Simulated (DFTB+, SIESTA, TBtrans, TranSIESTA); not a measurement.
# Green-function transport: Al chain with one N atom in line (relaxed at zero bias, lead layers held), part 2 of 4

A study of how the conductance of Al chain with one N atom in line (relaxed at zero bias, lead layers held) changes with the level of theory. The current runs along the third cell vector; the first and last atoms are layers of the leads.

SIESTA 5.4.2, TranSIESTA 5.4.2, TBtrans 5.4.2, DFTB+ 25.1 and DFTB+ 25.1, with a numpy script; PBE, numerical atomic orbitals (DZP), PseudoDojo norm-conserving files converted to PSML; other levels are named step by step (the session's first sound run).

So far. Step 2 (Relaxing the channel): The path lists 3 of the run's 4 geometries; the energy of the last one is missing from the table. From the first geometry to the last the energy changes by -0.0330 eV. Step 3 (One principal layer of the lead): SIESTA lists orbital radii in bohr. The longest on the lead's atoms, 7.97 bohr, is 4.22 Å, so two such orbitals overlap up to 8.43 Å; the nearest atoms of layers two apart are 12.00 Å apart.

## Step 4: Self-consistent junction, 0 V, case PBE, DZP

This step: PBE, numerical atomic orbitals (DZP), PseudoDojo norm-conserving files converted to PSML; open system by non-equilibrium Green functions (TranSIESTA 5.4.2).

System of this step: Al chain with one N atom in line as built, then relaxed. The cell holds 13 atoms: 12 Al and 1 N. Its edges and angles: a = 9.000 Å, b = 9.000 Å, c = 29.863 Å, α = 90.0°, β = 90.0°, γ = 90.0°. Regions: left electrode layer, 4 atoms (4 Al); scattering region, 5 atoms (4 Al and 1 N); right electrode layer, 4 atoms (4 Al). Vacuum lies along a and b. The structure's axis is c.

Now the junction itself. A periodic cycle gives a start, then the density is found from Green functions with open boundaries, summed on a complex contour that starts below the deepest valence shell.

DEV.fdf reads:

```
SystemLabel DEV
NumberOfAtoms 13
NumberOfSpecies 2
%block ChemicalSpeciesLabel
  1 13 Al
  2 7 N
%endblock ChemicalSpeciesLabel
LatticeConstant 1.0 Ang
%block LatticeVectors
  9.000000 0.000000 0.000000
  0.000000 9.000000 0.000000
  0.000000 0.000000 29.862600
%endblock LatticeVectors
AtomicCoordinatesFormat Ang
%block AtomicCoordinatesAndAtomicSpecies
  4.500000 4.500000 1.200000 1
  4.500000 4.500000 3.600000 1
  4.500000 4.500000 6.000000 1
  4.500000 4.500000 8.400000 1
  4.500000 4.500000 10.765700 1
  4.500000 4.500000 13.210329 1
  4.500000 4.500000 14.931300 2
  4.500000 4.500000 16.652271 1
  4.500000 4.500000 19.096900 1
  4.500000 4.500000 21.462600 1
  4.500000 4.500000 23.862600 1
  4.500000 4.500000 26.262600 1
  4.500000 4.500000 28.662600 1
%endblock AtomicCoordinatesAndAtomicSpecies
XC.Functional GGA
XC.Authors PBE
PAO.BasisSize DZP
PAO.EnergyShift 0.01 Ry
PAO.SplitNorm 0.15
Mesh.Cutoff 300 Ry
ElectronicTemperature 300 K
Spin non-polarized
MaxSCFIterations 200
SCF.MustConverge true
SCF.DM.Tolerance 0.002
SCF.H.Tolerance 0.03 eV
TS.SCF.DM.Tolerance 0.0001
TS.SCF.H.Tolerance 2.205e-04 Ry
SCF.Mixer.Method Pulay
SCF.Mixer.Weight 0.1
SCF.Mixer.History 10
WriteMullikenPop 1
%block kgrid.MonkhorstPack
  1 0 0 0.0
  0 1 0 0.0
  0 0 6 0.0
%endblock kgrid.MonkhorstPack
%block TS.Elecs
  Left
  Right
%endblock TS.Elecs
%block TS.Elec.Left
  HS ELEC.TSHS
  chemical-potential Left
  semi-inf-direction -A3
  electrode-position 1
  bulk true
  Eta 0.0001 eV
  Out-of-core true
  tbt.Out-of-core false
%endblock TS.Elec.Left
%block TS.Elec.Right
  HS ELEC.TSHS
  chemical-potential Right
  semi-inf-direction +A3
  electrode-position end -1
  bulk true
  Eta 0.0001 eV
  Out-of-core true
  tbt.Out-of-core false
%endblock TS.Elec.Right
%block TS.ChemPots
  Left
  Right
%endblock TS.ChemPots
%block TS.ChemPot.Left
  mu V/2
  contour.eq
    begin
      C-Left
      T-Left
    end
%endblock TS.ChemPot.Left
%block TS.Contour.C-Left
  part circle
  from -40.0 eV + V/2 to -10 kT + V/2
  points 25
  method g-legendre
%endblock TS.Contour.C-Left
%block TS.Contour.T-Left
  part tail
  from prev to inf
  points 10
  method g-fermi
%endblock TS.Contour.T-Left
%block TS.ChemPot.Right
  mu -V/2
  contour.eq
    begin
      C-Right
      T-Right
    end
%endblock TS.ChemPot.Right
%block TS.Contour.C-Right
  part circle
  from -40.0 eV - V/2 to -10 kT - V/2
  points 25
  method g-legendre
%endblock TS.Contour.C-Right
%block TS.Contour.T-Right
  part tail
  from prev to inf
  points 10
  method g-fermi
%endblock TS.Contour.T-Right
TS.Elecs.Neglect.Principal true
TS.Contours.Eq.Pole 2.5 eV
%block TS.Contours.nEq
  neq
%endblock TS.Contours.nEq
%block TS.Contour.nEq.neq
  part line
  from -|V|/2 - 5 kT to |V|/2 + 5 kT
  delta 0.02 eV
  method mid-rule
%endblock TS.Contour.nEq.neq
Diag.ParallelOverK true
SaveElectrostaticPotential true
DM.UseSaveDM true
SolutionMethod transiesta
TS.Voltage 0 eV
TS.SCF.dQ.Converge false
TS.Contours.nEq.Eta 0.005 eV
```

Run with:

```sh
$ OMP_NUM_THREADS=1 siesta DEV.fdf > dzp.scf0.out
```

Log:

```text
[set-up: chosen lines alone; mixer, timer, moment and ruler lines and repeats of a warning are left out throughout]
                           *  WELCOME TO SIESTA  *
reinit: Reading from file DEV.fdf
reinit: System Label: DEV
# WARNING: This information might be incomplete!
siesta: System type = chain
initatomlists: Number of atoms, orbitals, and projectors:     13   169   224
redata: Spin configuration                          = none
redata: Mesh Cutoff                                 =   300.0000 Ry
redata: Max. number of SCF Iter                     =      200
Total number of electrons:    41.000000
siesta: k-grid: Number of k-points = 4
ts: Voltage                                         =    0.0000 Volts
ts: Electronic temperature                          =  300.000000 K
ts: Solution method                                 =    BTD
ts:           >> Electrodes <<
ts: >> Left
ts:   Semi-infinite direction for electrode         = negative wrt. E3
ts:   Chemical shift                                =    0.000000 eV
ts:   Electronic temperature                        =  300.000000 K
ts:   Bulk H, S in electrode region                 =    T
ts: >> Right
ts:   Semi-infinite direction for electrode         = positive wrt. E3
ts:   Chemical shift                                =    0.000000 eV
ts:   Electronic temperature                        =  300.000000 K
ts:   Bulk H, S in electrode region                 =    T
ts:            >> Residual contour <<
ts:    Number of poles                              =   16
ts:          >> Equilibrium contour <<
 Left principal cell is perfect!
 Right principal cell is perfect!
Attempting to read DM, EDM from TSDE file... Failed...
Attempting to read DM from file... Failed...
transiesta: Initialization run using siesta
InitMesh: MESH = 96 x 96 x 320 = 2949120
InitMesh: Mesh cutoff (required, used) =   300.000   314.456 Ry
[...]
iscf     Eharris(eV)        E_KS(eV)     FreeEng(eV)     dDmax    Ef(eV) dHmax(eV)
   scf:    1     -988.341693    -1004.767542    -1004.824793  1.638674 -3.946973 12.799103
   scf:    2     -992.706573    -1004.426742    -1004.482353  0.114640 -4.102047 22.216188
   scf:    3    -1012.322089    -1009.120145    -1009.174999  0.036367 -4.045221 15.872504
   scf:    4    -1011.962967    -1013.221314    -1013.269190  0.137764 -3.975952  2.882108
   scf:    5    -1013.365423    -1013.434012    -1013.483215  0.027972 -3.987915  0.902088
   scf:    6    -1013.464395    -1013.469658    -1013.518807  0.011613 -3.976111  0.423453
   scf:    7    -1013.446789    -1013.473372    -1013.521906  0.014702 -3.991031  0.631052
   scf:    8    -1013.437186    -1013.456990    -1013.505321  0.001806 -3.992319  0.907564
   scf:    9    -1013.403335    -1013.467667    -1013.516165  0.016657 -4.009606  1.064472
   scf:   10    -1013.425060    -1013.458316    -1013.507807  0.008055 -4.021191  0.789997
   scf:   11    -1013.490859    -1013.477555    -1013.526736  0.003838 -4.026693  0.512511
   scf:   12    -1013.485819    -1013.486316    -1013.534940  0.003486 -4.030704  0.196760
   scf:   13    -1013.487338    -1013.487228    -1013.536026  0.001563 -4.028758  0.151211
   scf:   14    -1013.485941    -1013.487206    -1013.535891  0.001513 -4.031839  0.114381
   scf:   15    -1013.487454    -1013.487575    -1013.536373  0.000779 -4.031210  0.007586
SCF Convergence by DM+H criterion
max |DM_out - DM_in|         :     0.0007792271
max |H_out - H_in|      (eV) :     0.0075856788
SCF cycle converged after 15 iterations
[...]
*  WELCOME TO TRANSIESTA  *
[...]
transiesta: Charge distribution, target =     41.00000
Total charge                  [Q]  :     41.00000
Device                        [D]  :     15.59302
Left                          [E1] :    10.70641
Left                 / device [C1] :     1.34958
Right                         [E2] :    10.70642
Right                / device [C2] :     1.34957
Other                         [O]  :      1.29499
Excess charge                [dQ]  :  1.42109E-14
ts-q:         D        E1        C1        E2        C2         dQ
ts-q:    15.468    10.706     1.302    10.706     1.302 -0.220E+00
[...]
iscf     Eharris(eV)        E_KS(eV)     FreeEng(eV)     dDmax    Ef(eV) dHmax(eV)
ts-scf:    1    -1255.096471    -1257.054188    -1257.054188  0.074778 -4.031210  0.905132
ts-q:    16.137    10.706     1.396    10.706     1.396  0.638E+00
ts-scf:    2    -1263.763576    -1261.322953    -1261.322953  0.063213 -4.031210  3.458457
ts-q:    15.583    10.706     1.336    10.706     1.336 -0.375E-01
ts-scf:    3    -1254.744258    -1258.364324    -1258.364324  0.043777 -4.031210  0.116481
ts-q:    15.566    10.706     1.338    10.706     1.338 -0.497E-01
ts-scf:    4    -1258.321676    -1258.344578    -1258.344578  0.004179 -4.031210  0.173091
ts-q:    15.581    10.706     1.350    10.706     1.348 -0.126E-01
ts-scf:    5    -1258.912861    -1258.626571    -1258.626571  0.012217 -4.031210  0.044746
ts-q:    15.582    10.706     1.350    10.706     1.350 -0.114E-01
ts-scf:    6    -1258.647196    -1258.636876    -1258.636876  0.001204 -4.031210  0.016888
ts-q:    15.577    10.706     1.349    10.706     1.349 -0.165E-01
ts-scf:    7    -1258.574356    -1258.606055    -1258.606055  0.001154 -4.031210  0.016050
ts-q:    15.582    10.706     1.351    10.706     1.351 -0.837E-02
ts-scf:    8    -1258.723440    -1258.664185    -1258.664185  0.001173 -4.031210  0.022570
ts-q:    15.578    10.706     1.350    10.706     1.350 -0.146E-01
ts-scf:    9    -1258.577587    -1258.621413    -1258.621413  0.000910 -4.031210  0.005315
ts-q:    15.577    10.706     1.350    10.706     1.350 -0.158E-01
ts-scf:   10    -1258.602295    -1258.611952    -1258.611952  0.000349 -4.031210  0.010710
ts-q:    15.579    10.706     1.350    10.706     1.350 -0.126E-01
ts-scf:   11    -1258.661589    -1258.636524    -1258.636524  0.000582 -4.031210  0.004274
ts-q:    15.579    10.706     1.350    10.706     1.350 -0.133E-01
ts-scf:   12    -1258.626430    -1258.631530    -1258.631530  0.000117 -4.031210  0.001246
ts-q:    15.579    10.706     1.350    10.706     1.350 -0.135E-01
ts-scf:   13    -1258.627497    -1258.629535    -1258.629535  0.000043 -4.031210  0.000047
SCF Convergence by DM+H criterion
max |DM_out - DM_in|         :     0.0000433031
max |H_out - H_in|      (eV) :     0.0000471555
     Q(TS) - Q(dev)          :    -0.0135350604
SCF cycle converged after 13 iterations
[...]
siesta: E_KS(eV) =            -1013.2656
[...]
Max    0.210692    constrained
[...]
Max    0.065338    constrained
[...]
transiesta: Charge distribution, target =     41.00000
Total charge                  [Q]  :     40.98646
Device                        [D]  :     15.57859
Left                          [E1] :    10.70641
Left                 / device [C1] :     1.35003
Right                         [E2] :    10.70642
Right                / device [C2] :     1.35002
Other                         [O]  :      1.29499
Excess charge                [dQ]  : -1.35351E-02
[...]
siesta: Final energy (eV):
siesta:  Band Struct. =    -314.819187
siesta:       Kinetic =     431.323892
siesta:       Hartree =     745.447688
siesta:         Edftu =       0.000000
siesta:       Eso     =       0.000000
siesta:    Ext. field =       0.000000
siesta:         Exch. =    -360.280827
siesta:         Corr. =     -43.578121
siesta:     Bulk bias =       0.000000
siesta:   Exch.-corr. =    -403.858948
siesta:  Ion-electron =   -1836.266423
siesta:       Ion-ion =      50.088149
siesta:       Ekinion =       0.000000
siesta: D3 dispersion =       0.000000
siesta:         Total =   -1013.265642
ts:         E-dN  =       0.000000
ts:     Band Stru =    -157.504529
ts:       Kinetic =     276.735095
ts:      Ion-elec =   -1927.041519
ts:         Total =   -1258.629535
siesta:         Fermi =      -4.031210
siesta: Atomic forces (eV/Ang):
siesta:      1    0.000000    0.000000   -0.064739
siesta:      2   -0.000000   -0.000000   -0.043587
siesta:      3   -0.000000    0.000000    0.210675
siesta:      4   -0.000000   -0.000000   -0.011322
siesta:      5    0.000000    0.000000   -0.065338
siesta:      6   -0.000000   -0.000000    0.023721
siesta:      7    0.000000   -0.000000    0.000000
siesta:      8    0.000000    0.000000   -0.023721
siesta:      9   -0.000000    0.000000    0.065335
siesta:     10    0.000000   -0.000000    0.011300
siesta:     11    0.000000   -0.000000   -0.210692
siesta:     12   -0.000000   -0.000000    0.043594
siesta:     13   -0.000000   -0.000000    0.064772
siesta: ----------------------------------------
siesta:    Tot   -0.000000   -0.000000   -0.000000
[...]
WARNING: BASIS_ENTHALPY and BASIS_HARRIS_ENTHALPY files are deprecated. They will be removed in future releases.
[...]
Mulliken Atomic Populations:
Atom #   charge [q] valence [e]  Species
     1    -0.005861    3.005861  Al
     2     0.008645    2.991355  Al
     3     0.009442    2.990558  Al
     4    -0.041148    3.041148  Al
     5    -0.044009    3.044009  Al
     6     0.155825    2.844175  Al
     7    -0.152248    5.152248  N
     8     0.155825    2.844175  Al
     9    -0.044008    3.044008  Al
    10    -0.041145    3.041145  Al
    11     0.009438    2.990562  Al
    12     0.008641    2.991359  Al
    13    -0.005863    3.005863  Al
--------------------
 Total     0.013535
[...]
dhscf: Vacuum level (max, mean) =   -0.093745   -0.172730 eV
[...]
InitMesh               1       0.137       0.137     0.08
[...]
Job completed
Job completed
```

Wall time 2.9 min (1 MPI rank of Intel Xeon Platinum 8259CL at 2.50GHz (Skylake/Cascade Lake), shared host); peak memory 0.7 GiB.

This step gave:

```yaml
orbitals: 169
excess_charge_of_the_open_region: -0.0135 e
```

The open region is not held to a fixed charge; it ends 0.013 electron under neutrality, which is small.

(Part 2 of 4 ends here.)

[Logs are printed without paths, hosts, clocks, repeated set-up lines and the standing remarks that a program may print on its own settings, such as how far it seeks lower states.]

[Hosts, paths, dates, database ids (printed as entryN), source tags and the programs' standing remarks are cut or masked in the printed files.]

[The hand estimate by Mott's formula is printed only where it lies within 25 % of the full integral.]
